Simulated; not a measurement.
# H-type MoSe2 bilayer (3R stacking) in a perpendicular field

Aim: how the H-type MoSe2 bilayer (3R stacking) screens a field along its normal, and what the field does to its bands. A positive field points along +c.

Main program and level: unnamed code; plane-wave DFT, PBE-D3(BJ), built-in PAW.

Report form: the programs' logs are mostly left out.

**1. The starting structure**

The cell holds 6 atoms: 4 Se and 2 Mo. Cell: a = 3.320 Å, b = 3.320 Å, c = 51.362 Å, α = 90.0°, β = 90.0°, γ = 120.0°. Regions: layer 1: 2H-MoSe2, 3 atoms (2 Se and 1 Mo); layer 2: 2H-MoSe2, 3 atoms (2 Se and 1 Mo). Vacuum lies along c.

**2. Relaxing the slab**

The starting cell is a guess, so the in-plane lattice and the atoms are relaxed first, with the slab cut off from its images along the normal.

File input.yaml:

```yaml
crystal:
  lattice:
    - [3.32, 0.0, 0.0]
    - [-1.66, 2.8752043406, 0.0]
    - [0.0, 0.0, 51.362127347]
  atoms:
    - { symbol: Se, position: [0.3333333333, 0.6666666667, 0.4010737301] }
    - { symbol: Mo, position: [0.0, 0.0, 0.4354479262] }
    - { symbol: Se, position: [0.3333333333, 0.6666666667, 0.4698221222] }
    - { symbol: Se, position: [0.6666666667, 0.3333333333, 0.5301778778] }
    - { symbol: Mo, position: [0.3333333333, 0.6666666667, 0.5645520738] }
    - { symbol: Se, position: [0.6666666667, 0.3333333333, 0.5989262699] }
  periodic: [true, true, false]
kpoints:
  mp_grid: { grid: [12, 12, 1] }
hamiltonian:
  xc: pbe
  dispersion: d3bj
scf:
  occupations: { method: fermi_dirac, width: 0.05 }
  convergence: { dr2_threshold: 1.0e-09 }
relax:
  f_tol: 0.004
  max_steps: 90
  cell: {}
output:
  write_potential: true
  write_density: true
  volumetric_format: npy
```

Command:

```sh
$ dft run input.yaml --threads 4 --pin off --max-ram 8192MiB --backend cpu --events-out ev --progress --plain --runs-dir out
```

The job ended after 1.9 min (4 threads of Intel Xeon Platinum 8259CL at 2.50GHz (Skylake/Cascade Lake), shared host; peak memory 1.3 GiB).

Step by step:

```csv
step,energy less that of the first step (eV),largest force component (eV/Å),volume (Å³)
1,0.0000,1.4882,490.29
2,-0.0354,1.7764,482.80
3,-0.3484,0.2016,478.61
4,-0.3486,0.1088,478.69
5,-0.3549,0.0085,478.94
6,-0.3551,0.0043,479.24
7,-0.3551,0.0011,479.19
8*,-0.3547,0.0011,479.19
```

Relaxation steps marked * repeat the geometry before them on a plane-wave basis chosen anew for their cell, so energy and pressure can jump there.

Forces are held to the 6 operations that the run works with; a distortion that breaks them can't arise in this run.

```csv
cell as run,before,after,change
a (Å),3.320,3.282,-1.1 %
b (Å),3.320,3.282,-1.1 %
```

The atoms that moved most (Å, along periodic axes as changes of fractional coordinates times the final cell, across vacuum about the mean position):

```csv
atom,dx,dy,dz,length
Se6,0.000,0.000,-0.232,0.232
Se1,0.000,0.000,0.231,0.231
Mo2,0.000,0.000,0.141,0.141
Mo5,0.000,0.000,-0.140,0.140
Se4,0.000,0.000,-0.047,0.047
Se3,0.000,0.000,0.047,0.047
```

The relaxed structure:

```cif
data_structure
_symmetry_space_group_name_H-M 'P 1'
_symmetry_Int_Tables_number 1
_cell_length_a 3.2822
_cell_length_b 3.2822
_cell_length_c 51.3621
_cell_angle_alpha 90.000
_cell_angle_beta 90.000
_cell_angle_gamma 120.000
_cell_volume 479.19
loop_
_atom_site_label
_atom_site_type_symbol
_atom_site_fract_x
_atom_site_fract_y
_atom_site_fract_z
_atom_site_occupancy
Se1 Se 0.33333 0.66667 0.40558 1
Mo2 Mo 0.00000 0.00000 0.43819 1
Se3 Se 0.33333 0.66667 0.47073 1
Se4 Se 0.66667 0.33333 0.52926 1
Mo5 Mo 0.33333 0.66667 0.56183 1
Se6 Se 0.66667 0.33333 0.59442 1
```

The lattice constant a goes from 3.320 to 3.282 Å.

**3. Atoms held, field 0, start network**

A sawtooth potential applies the field, turning back in the middle of the vacuum. With the dipole correction the typed value is the field outside the slab. The induced dipole is small, so the SCF threshold is tight.

The cell differs from the one that the last finished run ended in (c 51.362 → 27.699 Å).

File input.yaml:

```yaml
crystal:
  lattice:
    - [3.2822153088, 0.0, 0.0]
    - [-1.6411076544, 2.8424818381, 0.0]
    - [0.0, 0.0, 27.6993678258]
  atoms:
    - { symbol: Se, position: [0.3333333333, 0.6666666667, 0.3249171626] }
    - { symbol: Mo, position: [0.0, 0.0, 0.3853884357] }
    - { symbol: Se, position: [0.3333333333, 0.6666666667, 0.4457297449] }
    - { symbol: Se, position: [0.6666666667, 0.3333333333, 0.554252463] }
    - { symbol: Mo, position: [0.3333333333, 0.6666666667, 0.6146605472] }
    - { symbol: Se, position: [0.6666666667, 0.3333333333, 0.6750828374] }
kpoints:
  mp_grid: { grid: [18, 18, 1] }
  band_path:
    path: [[0, 0, 0], [0.5, 0, 0], [0.33333333, 0.33333333, 0], [0, 0, 0]]
    npoints: 16
hamiltonian:
  xc: pbe
  dispersion: d3bj
scf:
  occupations: { method: fermi_dirac, width: 0.02585 }
  convergence: { dr2_threshold: 1.0e-10 }
efield:
  axis: 3
  dipole_correction: true
  ramp_position: 0.97
  ramp_width: 0.06
  amplitude: 0
output:
  dos: { projected: true, e_range: [-6, 5] }
  write_potential: true
  write_density: true
  volumetric_format: npy
  elf: true
```

It took 26 s on 4 threads; peak memory 1 GiB.

This step gave:

```yaml
gap_on_the_k_mesh: 1.121 eV
dipole_along_the_normal: 0.003679 e·Å
gap_along_the_path: 1.095 eV
smallest_direct_gap_along_the_path: 1.480 eV
step_between_the_vacuum_levels: -0.07134 eV
ionisation_energy_upper_face: 4.967 eV
electron_affinity_upper_face: 3.872 eV
ionisation_energy_lower_face: 5.038 eV
gap_the_smaller_of_path_and_mesh: 1.095 eV
```

Running mean over a fixed 2.7 Å (it still follows the layers) of the planar mean; the ramp of the sawtooth is left out. The electron's electrostatic potential energy less the Fermi level by z:

```csv
z (Å),electron's electrostatic potential energy less the Fermi level (eV)
3.5,4.51
4.0,4.51
4.5,4.51
5.0,4.50
5.5,4.50
6.0,4.45
6.5,4.28
7.0,3.47
7.5,1.84
8.0,0.00510
8.5,-1.90
9.0,-4.57
9.5,-8.11
10.0,-9.87
10.5,-10.1
11.0,-10.1
11.5,-9.63
12.0,-7.14
12.5,-3.71
13.0,-1.69
13.5,-0.921
14.0,-0.855
14.5,-1.28
15.0,-2.75
15.5,-5.74
16.0,-9.00
16.5,-10.1
17.0,-10.2
17.5,-10.1
18.0,-9.20
18.5,-6.08
19.0,-2.87
19.5,-0.822
20.0,1.05
20.5,2.81
21.0,4.01
21.5,4.34
22.0,4.41
22.5,4.43
23.0,4.43
23.5,4.44
24.0,4.44
24.5,4.44
```

The density of states has structure finer than the step of the table below, so its rows give means over 0.25 eV, whole bins alone (the curve runs from -6 to 2.55 eV). Peaks (eV: height): -5.780: 11.8, -3.790: 11.3, -2.610: 11.2, -2.420: 10.2, 1.220: 11.0, 1.360: 13.0, 1.420: 15.4.

Table of density of states by energy, zero at the Fermi level of the run, which the smearing sets inside the gap; means over each step:

```csv
energy (eV),density of states (states/eV a cell)
-5.75,7.19
-5.50,4.62
-5.25,2.75
-5.00,1.55
-4.75,6.06
-4.50,7.92
-4.25,2.82
-4.00,4.84
-3.75,7.24
-3.50,5.08
-3.25,3.18
-3.00,4.49
-2.75,6.85
-2.50,7.99
-2.25,5.56
-2.00,5.38
-1.75,3.84
-1.50,6.92
-1.25,4.96
-1.00,2.56
-0.75,0.625
-0.50,0.151
-0.25,0
0.00,0
0.25,0
0.50,0.442
0.75,3.45
1.00,5.52
1.25,7.02
1.50,10.2
1.75,7.67
2.00,5.87
2.25,4.44
```

Projected DOS per atom over height of the atomic layer and energy from the Fermi level. Layers: Se Mo Se Se Mo Se from below.

Ten even steps from '_' (0.00 states/eV) to '@' (3.08 states/eV), each cell a mean:
```
..--....::..
::++::::==::
::@@::::@@::
::##....%%::
__--__..==__
____________
____________
____________
__..________
..==....--__
::++::..**::
::::::::::::
------------
------------
..::..::::::
::--::::--::
------------
::::::::::::
----====--==
..__________
--::::....::
------==----
```
Columns: height of the atomic layer (Å) from 9 to 18.7 (not evenly spaced); rows upwards: energy from the Fermi level (eV) from -5.96 to 2.5.

Electronic bands along the path, in eV, zero at the Fermi level of the run, which the smearing sets inside the gap:

```csv
point,band 43,band 44,band 45,band 46,band 47,band 48,band 49,band 50
Γ,-1.89,-1.89,-1.33,-0.53,2.02,2.02,2.13,2.13
halfway,-2.13,-1.99,-1.70,-1.57,0.84,1.24,1.37,1.55
M,-1.62,-1.53,-1.50,-1.35,1.12,1.19,1.47,1.61
halfway,-2.85,-2.68,-1.11,-1.01,1.04,1.11,1.73,1.89
K,-3.07,-2.92,-0.85,-0.77,0.71,0.77,1.65,1.65
halfway,-1.96,-1.77,-1.57,-1.52,0.59,0.98,1.36,1.39
Γ,-1.89,-1.89,-1.33,-0.53,2.02,2.02,2.13,2.13
```

Electrostatic potential energy in the ca plane at fractional y = 0.667, with atoms of Se and Mo within 0.2 Å of it. With pseudopotentials it is smooth inside the atoms' cores, unlike the true potential.

Ten even steps from '0' (-40 eV) to '9' (8 eV), each cell a mean:
```
99999999999999999999988756789999999876788888
99999999999999999999998655789999999876688999
99999999999999999998888767888889999987788778
99999999999999999875568888875568999998886324
99999999999999999755656888855656899999872000
99999999999999999657755899746765899999860000
99999999999999999756755898746765899999861000
99999999999999999855557888864556999999874101
99999999999999999987778877887778999988887656
```
Columns run along c (16.0 Å, from fractional 0.07 to 0.64 of the cell; values clipped at the 3rd and 97th percentile), rows up along a (3.3 Å). Atoms in or near the plane, at fractional coordinates: Se at (0.32, 0.33), Se at (0.45, 0.33), Mo at (0.61, 0.33).

Valence density in the ca plane at fractional y = 0.667, with atoms of Se and Mo within 0.2 Å of it. It is the smooth field of the valence electrons, not physical close to the nuclei.

Values in e/Å³, 5 rows by 16 columns, each cell a mean:
```
 0  0  0  0  0  0  0  0  0  0  0  0  0  0  0  0
 0  0  0  0  0  0  0  0  0  0  0  0  0  0  0  1
 0  0  0  0  0  0  1  7  0  0  7  1  0  0  1  4
 0  0  0  0  0  0  2 15  0  0 15  2  0  0  2  6
 0  0  0  0  0  0  0  1  0  0  1  0  0  0  1  1
```
Columns run along c (16.0 Å, from fractional 0.07 to 0.64 of the cell), rows up along a (3.3 Å). Atoms in or near the plane, at fractional coordinates: Se at (0.32, 0.33), Se at (0.45, 0.33), Mo at (0.61, 0.33).

ELF in the ca plane at fractional y = 0.667, with atoms of Se and Mo within 0.2 Å of it. It is the smooth field of the valence electrons, not physical close to the nuclei.

Ten even steps from '0' (0.00) to '9' (0.89), each cell a mean:
```
00000000000000000123432233124431003787764323
00000000000000000012221233112211004788765333
00000000000000012456653222246654102677763222
00000000000000247888886322478888511345533454
00000000000002479997577423676589830123325777
00000000000012589984257523673269940011237657
00000000000002589995367523674379940012226767
00000000000001368998787422588789720134424676
00000000000000125777775222367776301467652232
```
Columns run along c (16.0 Å, from fractional 0.07 to 0.64 of the cell), rows up along a (3.3 Å). Atoms in or near the plane, at fractional coordinates: Se at (0.32, 0.33), Se at (0.45, 0.33), Mo at (0.61, 0.33).

The gap is 1.10 eV, with the valence edge 4.97 eV and the conduction edge 3.87 eV under the upper vacuum level.

**4. Single point, field 0.05 V/Å**

input.yaml: that of step 3 with these lines changed.

```diff
@@ -28,5 +28,4 @@
   ramp_width: 0.06
-  amplitude: 0
+  amplitude: 0.05
 output:
-  dos: { projected: true, e_range: [-6, 5] }
   write_potential: true
@@ -34,2 +33 @@
   volumetric_format: npy
-  elf: true
```

Run time: 23 s. Hardware: 4 threads; peak memory 1 GiB.

The dipole is 0.0327 e·Å, 0.0290 e·Å from its value without field, and the gap 1.099 eV.

**5. Atoms held, field -0.05 V/Å**

input.yaml: that of step 4 with these lines changed.

```diff
@@ -28,3 +28,3 @@
   ramp_width: 0.06
-  amplitude: 0.05
+  amplitude: -0.05
 output:
```

Elapsed: 24 s, on 4 threads; peak memory 0.99 GiB.

The dipole is -0.0253 e·Å, -0.0290 e·Å from its value without field, and the gap 1.089 eV.

**6. Atoms held, field 0.1 V/Å**

input.yaml: that of step 5 with these lines changed.

```diff
@@ -26,5 +26,5 @@
   dipole_correction: true
-  ramp_position: 0.97
-  ramp_width: 0.06
-  amplitude: -0.05
+  ramp_position: 0.9603
+  ramp_width: 0.0794
+  amplitude: 0.1
 output:
```

Wall time 24 s (4 threads); peak memory 1 GiB.

The dipole is 0.0617 e·Å, 0.0580 e·Å from its value without field, and the gap 1.101 eV.

**7. Single point, field -0.1 V/Å**

input.yaml: that of step 6 with these lines changed.

```diff
@@ -28,3 +28,3 @@
   ramp_width: 0.0794
-  amplitude: 0.1
+  amplitude: -0.1
 output:
```

Run time: 25 s. Hardware: 4 threads; peak memory 0.99 GiB; 95 s of CPU time.

The dipole is -0.0543 e·Å, -0.0580 e·Å from its value without field, and the gap 1.082 eV.

**8. Atoms held, field 0.2 V/Å**

input.yaml: that of step 7 with these lines changed.

```diff
@@ -28,3 +28,3 @@
   ramp_width: 0.0794
-  amplitude: -0.1
+  amplitude: 0.2
 output:
```

Run time: 24 s. Hardware: 4 threads; peak memory 1 GiB.

The dipole is 0.120 e·Å, 0.116 e·Å from its value without field, and the gap 1.099 eV.

**9. Atoms held, field -0.2 V/Å**

input.yaml: that of step 8 with these lines changed.

```diff
@@ -28,3 +28,3 @@
   ramp_width: 0.0794
-  amplitude: 0.2
+  amplitude: -0.2
 output:
```

Run time: 24 s. Hardware: 4 threads; peak memory 0.99 GiB.

The dipole is -0.112 e·Å, -0.116 e·Å from its value without field, and the gap 1.062 eV.

**10. Single point, field 0.3 V/Å**

input.yaml: that of step 9 with these lines changed.

```diff
@@ -26,5 +26,5 @@
   dipole_correction: true
-  ramp_position: 0.9603
-  ramp_width: 0.0794
-  amplitude: -0.2
+  ramp_position: 0.9577
+  ramp_width: 0.0846
+  amplitude: 0.3
 output:
```

The job ended after 24 s (4 threads; peak memory 0.99 GiB; 92 s of CPU time).

The dipole is 0.178 e·Å, 0.174 e·Å from its value without field, and the gap 1.090 eV.

**11. Atoms held, field -0.3 V/Å**

input.yaml: that of step 10 with these lines changed.

```diff
@@ -28,3 +28,3 @@
   ramp_width: 0.0846
-  amplitude: 0.3
+  amplitude: -0.3
 output:
```

Elapsed: 25 s, on 4 threads; peak memory 1 GiB; 98 s of CPU time.

The dipole is -0.170 e·Å, -0.174 e·Å from its value without field, and the gap 1.037 eV.

**12. Atoms held, field 0.4 V/Å**

input.yaml: that of step 11 with these lines changed.

```diff
@@ -26,5 +26,5 @@
   dipole_correction: true
-  ramp_position: 0.9577
-  ramp_width: 0.0846
-  amplitude: -0.3
+  ramp_position: 0.9242
+  ramp_width: 0.1516
+  amplitude: 0.4
 output:
```

It took 24 s on 4 threads; peak memory 1 GiB.

The dipole is 0.236 e·Å, 0.232 e·Å from its value without field, and the gap 1.074 eV.

**13. Atoms held, field -0.4 V/Å**

input.yaml: that of step 12 with these lines changed.

```diff
@@ -28,3 +28,3 @@
   ramp_width: 0.1516
-  amplitude: 0.4
+  amplitude: -0.4
 output:
```

The job ended after 24 s (4 threads; peak memory 0.97 GiB; 94 s of CPU time).

The dipole is -0.228 e·Å, -0.232 e·Å from its value without field, and the gap 1.006 eV.

**14. Response, atoms held**

This step: plane-wave DFT, PBE-D3(BJ), built-in PAW; response to a field along the normal, atoms held.

The dipoles give the slope, and the difference of two potentials shows where the field is screened.

This step gave:

| Item | Value |
| --- | --- |
| equivalent conductor thickness p/(ε₀AE) | 11.24 Å |
| distance between the outer atoms | 9.699 Å |

The dipole of the cell by applied field:

```csv
applied field (V/Å),dipole of the cell (e·Å)
-0.400,-0.228
-0.300,-0.170
-0.200,-0.112
-0.100,-0.0543
-0.050,-0.0253
0.000,0.00368
0.050,0.0327
0.100,0.0617
0.200,0.120
0.300,0.178
0.400,0.236
```

Local field over the applied field, running mean. From the potentials at -0.05 and 0.05 V/Å; running mean over 2.8 Å. Table of local field over applied field by z:

```csv
z (Å),local field over applied field
4.5,0.998
5.0,0.993
5.5,0.982
6.0,0.952
6.5,0.884
7.0,0.765
7.5,0.613
8.0,0.450
8.5,0.291
9.0,0.162
9.5,0.0814
10.0,0.0463
10.5,0.0309
11.0,0.0329
11.5,0.0486
12.0,0.0771
12.5,0.127
13.0,0.178
13.5,0.207
14.0,0.211
14.5,0.191
15.0,0.147
15.5,0.0931
16.0,0.0559
16.5,0.0375
17.0,0.0294
17.5,0.0385
18.0,0.0635
18.5,0.123
19.0,0.235
19.5,0.385
20.0,0.549
20.5,0.706
21.0,0.842
21.5,0.931
22.0,0.973
22.5,0.990
23.0,0.997
23.5,0.999
```

Electrons, planar mean, per unit field. Induced electron density against z:

```csv
z (Å),induced electron density (e/Å³ per V/Å)
4.5,7.6e-6
5.0,2.3e-5
5.5,6.8e-5
6.0,1.9e-4
6.5,5.1e-4
7.0,0.00127
7.5,0.00267
8.0,0.00349
8.5,0.00154
9.0,8.1e-4
9.5,4.5e-4
10.0,-5.6e-4
10.5,-4.4e-5
11.0,2.4e-4
11.5,2.9e-4
12.0,-4.9e-4
12.5,-7.4e-4
13.0,-0.00136
13.5,-0.00128
14.0,6.3e-4
14.5,0.00168
15.0,8.4e-4
15.5,5.0e-4
16.0,7.1e-5
16.5,-3.1e-4
17.0,-1.7e-4
17.5,4.2e-4
18.0,4.7e-5
18.5,-7.3e-4
19.0,-0.00102
19.5,-0.00295
20.0,-0.00323
20.5,-0.00176
21.0,-7.5e-4
21.5,-2.9e-4
22.0,-1.0e-4
22.5,-3.6e-5
23.0,-1.2e-5
23.5,-3.9e-6
```

The smaller of the gaps on the path and on the k-mesh, counted as 0 under 0.03 eV. Table of gap by applied field:

```csv
applied field (V/Å),gap (eV)
-0.400,1.01
-0.300,1.04
-0.200,1.06
-0.100,1.08
-0.050,1.09
0.000,1.10
0.050,1.10
0.100,1.10
0.200,1.10
0.300,1.09
0.400,1.07
```

By hand: between -0.05 and 0.05 V/Å the dipole changes by 0.05797 e·Å, a slope of 0.5797 e·Å²/V. A perfect conductor of thickness t has p = ε₀AEt, so t = 180.95 × 0.5797 / 9.330 = 11.24 Å (e/ε₀ = 180.95 V·Å, A in Å²).

The induced dipole is that of a conductor 11.24 Å thick.

**15. Results**

| Quantity | Value |
| --- | --- |
| gap without field | 1.10 eV |
| ionisation energy, upper face | 4.97 eV |
| electron affinity, upper face | 3.87 eV |
| step between the vacuum levels | -0.0713 eV |
| equivalent conductor thickness, atoms held | 11.2 Å |

**Reading.** The induced dipole equals that of a perfect conductor 11.24 Å thick, while the outer atoms lie 9.70 Å apart; an out-of-plane ε follows only once a thickness t is chosen, by 1 − 1/ε = 11.24 Å / t. The two faces differ: the vacuum level above lies 0.07 eV lower than the one below. The gap goes from 1.10 eV to 1.01 eV at -0.4 V/Å. Semilocal functionals give gaps that are too small, and excitons are not included. Spin-orbit coupling is left out, which matters for the bands of elements this heavy.

[Logs are printed without paths, hosts, clocks, repeated set-up lines and the standing remarks that a program may print on its own settings, such as how far it seeks lower states.]

[Hosts, paths, dates, database ids (printed as entryN), source tags and the programs' standing remarks are cut or masked in the printed files.]

[Maps of the electrostatic potential energy from the program leave out the sawtooth potential of an applied field or a dipole correction, so their vacuum need not be flat; planar profiles and work functions include it.]
